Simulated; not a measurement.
# I(V) of Sc(0001) / 4.5 Å / 2 layers Mg(0001) / 5.5 Å / Sc(0001), part 2 of 2

Wanted: I(V), the biased transmission and the potential profile of Sc(0001) / 4.5 Å / 2 layers Mg(0001) / 5.5 Å / Sc(0001).

unnamed code; plane-wave DFT, PBE, PAW files; density and current solved under bias between two reservoirs (Landauer), atoms on ideal sites; PAW set soft_1.

So far. Step 2 (With a voltage probe of 25 meV): The biased cycles converged, and the potential of a lead differs from one period to the next by at most 49 meV, within some hundredths of an eV as wanted.

### 3. Coherent transport alone

The probe is taken away, which leaves coherent transport: elastic scattering and the film's resonances stay, the loss of phase and energy in the film goes, and states bound in the film are filled by rule, by the side they lie on.

The input, input.yaml:

```yaml
crystal:
  lattice:
    - [3.3088, 0.0, 0.0]
    - [-1.6544, 2.865504856, 0.0]
    - [0.0, 0.0, 73.8627934642]
  atoms:
    - { symbol: Sc, position: [0.3333333333, 0.6666666667, 0.0947703122] }
    - { symbol: Sc, position: [0.6666666667, 0.3333333333, 0.1304310269] }
    - { symbol: Sc, position: [0.3333333333, 0.6666666667, 0.1660917415] }
    - { symbol: Sc, position: [0.6666666667, 0.3333333333, 0.2017524562] }
    - { symbol: Sc, position: [0.3333333333, 0.6666666667, 0.2374131708] }
    - { symbol: Sc, position: [0.6666666667, 0.3333333333, 0.2730738854] }
    - { symbol: Sc, position: [0.3333333333, 0.6666666667, 0.3087346001] }
    - { symbol: Sc, position: [0.6666666667, 0.3333333333, 0.3443953147] }
    - { symbol: Sc, position: [0.3333333333, 0.6666666667, 0.3800560293] }
    - { symbol: Sc, position: [0.6666666667, 0.3333333333, 0.415716744] }
    - { symbol: Mg, position: [0.3333333333, 0.6666666667, 0.4766405161] }
    - { symbol: Mg, position: [0.6666666667, 0.3333333333, 0.5098208678] }
    - { symbol: Sc, position: [0.6666666667, 0.3333333333, 0.584283256] }
    - { symbol: Sc, position: [0.3333333333, 0.6666666667, 0.6199439707] }
    - { symbol: Sc, position: [0.6666666667, 0.3333333333, 0.6556046853] }
    - { symbol: Sc, position: [0.3333333333, 0.6666666667, 0.6912653999] }
    - { symbol: Sc, position: [0.6666666667, 0.3333333333, 0.7269261146] }
    - { symbol: Sc, position: [0.3333333333, 0.6666666667, 0.7625868292] }
    - { symbol: Sc, position: [0.6666666667, 0.3333333333, 0.7982475438] }
    - { symbol: Sc, position: [0.3333333333, 0.6666666667, 0.8339082585] }
    - { symbol: Sc, position: [0.6666666667, 0.3333333333, 0.8695689731] }
    - { symbol: Sc, position: [0.3333333333, 0.6666666667, 0.9052296878] }
kpoints:
  mp_grid: { grid: [7, 7, 1] }
hamiltonian:
  xc: pbe
  pseudopotentials: { kind: paw, paw: { folder: soft_1 } }
scf:
  occupations: { method: fermi_dirac, width: 0.1 }
  max_iter: 80
output:
  current_voltage:
    leads: [[4, 6], [16, 18]]
    bias: [0.5]
    kmesh: [12, 12]
    de: 0.036
    electrode_ends: [9, 12]
  write_potential: true
  write_density: true
  volumetric_format: npy
```

On the command line:

```console
$ dft run input.yaml --threads 4 --pin off --max-ram 15360MiB --backend cpu --events-out ev --progress --plain --runs-dir out
```

Numbers of over 12 decimals in the logs are rounded to 6 here.

Log:

```text
[...]
Crystal: 22 atoms, lattice volume = 700.321 Å³
Basis set: ecut = 420 eV, 13927 PW (Γ)
Bands: 144, of which v1, the nominal top of the filled ones, is band 120 counted from 1 (119 counted from 0)
Symmetry: 6 space group operations
[...]
k-points: 8 of 49 (time reversal used)
[...]
SCF iter   1: F=—  HF=-46570.290951 eV  |F-HF|=—  |Δ(HF+E_count)|=         —  Δρ=3.13e-2  dr2=7.92e2  ethr=3.10e-3  ⟨swp⟩=11.2  Hψ=5672  notcnv=0
[...]
SCF iter  14: F=-46561.171117 eV  HF=-46561.171117 eV  |F-HF|=8.49e-8  |Δ(HF+E_count)|=   2.20e-7  Δρ=1.13e-6  dr2=9.25e-8  ethr=4.17e-11  ⟨swp⟩=28.2  Hψ=7763  notcnv=0
SCF 1 converged in 14 iterations: F = -46561.171117 eV  dr2 = 9.25e-8
[...]
bias +0 V, iteration  1: dr2 3.17e-3 eV, mean Fermi level 6.0794 eV
bias +0 V, iteration  2: dr2 2.97e-4 eV, mean Fermi level 6.0813 eV
bias +0 V, iteration  3: dr2 1.22e-4 eV, mean Fermi level 6.0808 eV
bias +0 V, iteration  4: dr2 2.45e-5 eV, mean Fermi level 6.0810 eV
bias +0 V, iteration  5: dr2 2.29e-6 eV, mean Fermi level 6.0812 eV
bias +0 V, iteration  6: dr2 2.22e-7 eV, mean Fermi level 6.0812 eV
bias +0 V, iteration  7: dr2 9.70e-9 eV, mean Fermi level 6.0813 eV
bias +0.5 V, iteration  1: dr2 1.91e3 eV, mean Fermi level 6.0870 eV
bias +0.5 V, iteration  2: dr2 1.73e2 eV, mean Fermi level 6.0687 eV
bias +0.5 V, iteration  3: dr2 1.13e1 eV, mean Fermi level 6.0799 eV
bias +0.5 V, iteration  4: dr2 8.72e-2 eV, mean Fermi level 6.0781 eV
bias +0.5 V, iteration  5: dr2 1.04e-2 eV, mean Fermi level 6.0798 eV
bias +0.5 V, iteration  6: dr2 3.40e-3 eV, mean Fermi level 6.0797 eV
bias +0.5 V, iteration  7: dr2 1.26e-4 eV, mean Fermi level 6.0797 eV
bias +0.5 V, iteration  8: dr2 1.47e-5 eV, mean Fermi level 6.0798 eV
bias +0.5 V, iteration  9: dr2 2.06e-6 eV, mean Fermi level 6.0798 eV
bias +0.5 V, iteration 10: dr2 6.88e-7 eV, mean Fermi level 6.0798 eV
bias +0.5 V, iteration 11: dr2 1.50e-7 eV, mean Fermi level 6.0799 eV
bias +0.5 V, iteration 12: dr2 1.36e-8 eV, mean Fermi level 6.0799 eV
transmission: 84 of 836 steps passed
transmission: 168 of 836 steps passed
[...]
transmission: 855 of 855 steps passed
[...]
SCF converged after 14 iterations
Free energy (F): -46561.171117 eV
[...]
Internal energy: -46559.759475 eV  (E = F + TS)
E sigma→0 (E₀):  -46560.465296 eV
Entropy (-TS):   -1.411642 eV (-64.166 meV/atom)
Fermi energy:    6.079898 eV
[...]
--- Band table (eV; the first three rows and the last of 8) ---
  k-point 0: bands = [... 116 lower, 6.5075, 6.5087, 6.5957, 6.5976, 6.7585, 6.7624, 6.9736, 6.9803, ... 20 higher]
  k-point 1: bands = [... 116 lower, 6.2628, 6.2831, 6.3977, 6.4225, 6.5954, 6.6235, 6.8338, 6.8717, ... 20 higher]
  k-point 2: bands = [... 116 lower, 6.0139, 6.0525, 6.1607, 6.1938, 6.3292, 6.3520, 6.3900, 6.3915, ... 20 higher]
  k-point 7: bands = [... 116 lower, 5.8107, 5.8504, 5.8524, 5.9564, 5.9570, 6.0269, 6.0284, 6.1260, ... 20 higher]
--- Current–voltage curve ---
[...]
electrodes : end at 30.71 and 43.16 Å
  density    : 378 bands, filled at a thermal energy of 1.000e-1 eV; current at 300 K
[...]
At 0 V the conductance is 1.6778e-5 S, 1.7696e14 S/m².
```

It took 9.9 min on 4 threads of Arm Neoverse V1, shared host; peak memory 5.6 GiB.

Numbers from this step:

```
conductance at 0 V                        : 1.77e14 S/m²
conductance at 0 V per cell               : 0.2165 G₀
current at 0.5 V                          : 2.63e-6 A
voltage drop at 0.5 V                     : 0.4637 V
I/V at the lowest positive bias, per cell : 0.06784 G₀
```

Cell area 9.481 Å². Table of current through one cell, I by bias:

| bias (V) | current through one cell, I (μA) |
| --- | --- |
| 0.000 | 0 |
| 0.500 | 2.63 |

Curves for up to five of the biases; the window between the two Fermi levels is ±V/2. The transmission per spin, zone mean by energy, zero at the mean Fermi level; read off at these points:

| energy (eV) | 0 V | 0.5 V |
| --- | --- | --- |
| -0.540 | - | 0.0359 |
| -0.504 | - | 0.0394 |
| -0.468 | - | 0.0428 |
| -0.432 | - | 0.0450 |
| -0.396 | - | 0.0523 |
| -0.360 | - | 0.0459 |
| -0.324 | - | 0.0271 |
| -0.288 | 0.103 | 0.0191 |
| -0.252 | 0.128 | 0.0150 |
| -0.216 | 0.170 | 0.0131 |
| -0.180 | 0.183 | 0.0137 |
| -0.144 | 0.188 | 0.0553 |
| -0.108 | 0.199 | 0.0839 |
| -0.072 | 0.215 | 0.0707 |
| -0.036 | 0.224 | 0.120 |
| 0.000 | 0.220 | 0.0934 |
| 0.036 | 0.211 | 0.0894 |
| 0.072 | 0.214 | 0.122 |
| 0.108 | 0.199 | 0.112 |
| 0.144 | 0.169 | 0.101 |
| 0.180 | 0.147 | 0.0547 |
| 0.216 | 0.151 | 0.0377 |
| 0.252 | 0.0987 | 0.0349 |
| 0.288 | 0.0928 | 0.0233 |
| 0.324 | - | 0.0366 |
| 0.360 | - | 0.0398 |
| 0.396 | - | 0.0216 |
| 0.432 | - | 0.0210 |
| 0.468 | - | 0.0182 |
| 0.504 | - | 0.0166 |
| 0.540 | - | 0.00821 |

The open channels of the leads at 0 V, zone mean by energy, zero at the Fermi level:

| energy (eV) | channels left | channels right |
| --- | --- | --- |
| -0.288 | 1.11 | 1.11 |
| -0.252 | 1.11 | 1.11 |
| -0.216 | 1.15 | 1.15 |
| -0.180 | 1.15 | 1.15 |
| -0.144 | 1.19 | 1.19 |
| -0.108 | 1.25 | 1.25 |
| -0.072 | 1.42 | 1.42 |
| -0.036 | 1.42 | 1.42 |
| 0.000 | 1.42 | 1.42 |
| 0.036 | 1.5 | 1.5 |
| 0.072 | 1.42 | 1.42 |
| 0.108 | 1.21 | 1.21 |
| 0.144 | 1.17 | 1.17 |
| 0.180 | 0.917 | 0.917 |
| 0.216 | 0.667 | 0.667 |
| 0.252 | 0.542 | 0.542 |
| 0.288 | 0.569 | 0.569 |

The Hartree potential energy less that at 0 V, planar mean, 0.5 V oscillates, so the rows of the table below give means over windows of 2 Å about each position, cut where the curve ends. Its maxima inside the range that stand out by 2 % of the span (Å: eV): 5.6: 0.260, 25.6: 0.238, 28.3: 0.222, 30.9: 0.225, 35.2: 0.109, 37.3: 0.105. Its minima: 24.6: 0.209, 27.1: 0.183, 29.8: 0.152, 33.2: 6.5e-4, 36.4: 0.0933, 68.4: -0.264.

Hartree potential energy less that at 0 V, planar mean, 0.5 V against z; means over each step:

| z (Å) | Hartree potential energy less that at 0 V, planar mean, 0.5 V (eV) |
| --- | --- |
| 2 | 0.112 |
| 4 | 0.217 |
| 6 | 0.255 |
| 8 | 0.250 |
| 10 | 0.249 |
| 12 | 0.248 |
| 14 | 0.248 |
| 16 | 0.245 |
| 18 | 0.240 |
| 20 | 0.233 |
| 22 | 0.224 |
| 24 | 0.217 |
| 26 | 0.217 |
| 28 | 0.201 |
| 30 | 0.179 |
| 32 | 0.114 |
| 34 | 0.0490 |
| 36 | 0.100 |
| 38 | 0.0878 |
| 40 | -0.0367 |
| 42 | -0.157 |
| 44 | -0.213 |
| 46 | -0.235 |
| 48 | -0.242 |
| 50 | -0.241 |
| 52 | -0.242 |
| 54 | -0.243 |
| 56 | -0.246 |
| 58 | -0.249 |
| 60 | -0.251 |
| 62 | -0.251 |
| 64 | -0.252 |
| 66 | -0.252 |
| 68 | -0.258 |
| 70 | -0.214 |
| 72 | -0.108 |

The conductance at 0 V is 1.8e14 S/m², 0.28 % over the 1.8e14 S/m² of the last finished run.

### 4. Results

| Quantity | Value |
| --- | --- |
| conductance at 0 V, with the probe | 1.8e14 S/m² |
| current density at 0.5 V, with the probe | 3.38e13 A/m² |
| voltage drop at 0.5 V, with the probe | 0.461 V |

With the voltage probe the junction passes 3.4e13 A/m² at 0.5 V and has a conductance of 1.8e14 S/m² at 0 V. With 0.22 G0 per surface cell the junction lies between tunnelling and contact. 92.2 % of the bias falls between the cuts in the two leads at 0.5 V, the rest at the reservoirs. The conductance at 0 V is 2.6 times I/V at 0.5 V: with the probe the transmission lists the coherent part alone, so this isn't traced here. On every other k-point the current with the probe differs by up to 21 % (at 0.5 V), so the mesh isn't converged. On every other k-point the current without the probe differs by up to 20 % (at 0.5 V), so the mesh isn't converged. With the voltage probe the current at 0.5 V is 1.22 times that of coherent transport alone; a probe lets electrons enter the film and leave at another wavevector and energy, and it also changes the film's filling under bias. Mg(0001) is stretched by 3.1 % in plane to fit Sc(0001), at its own atomic volume.

[Logs are printed without paths, hosts, clocks, repeated set-up lines and the standing remarks that a program may print on its own settings, such as how far it seeks lower states.]

[Hosts, paths, dates, database ids (printed as entryN), source tags and the programs' standing remarks are cut or masked in the printed files.]
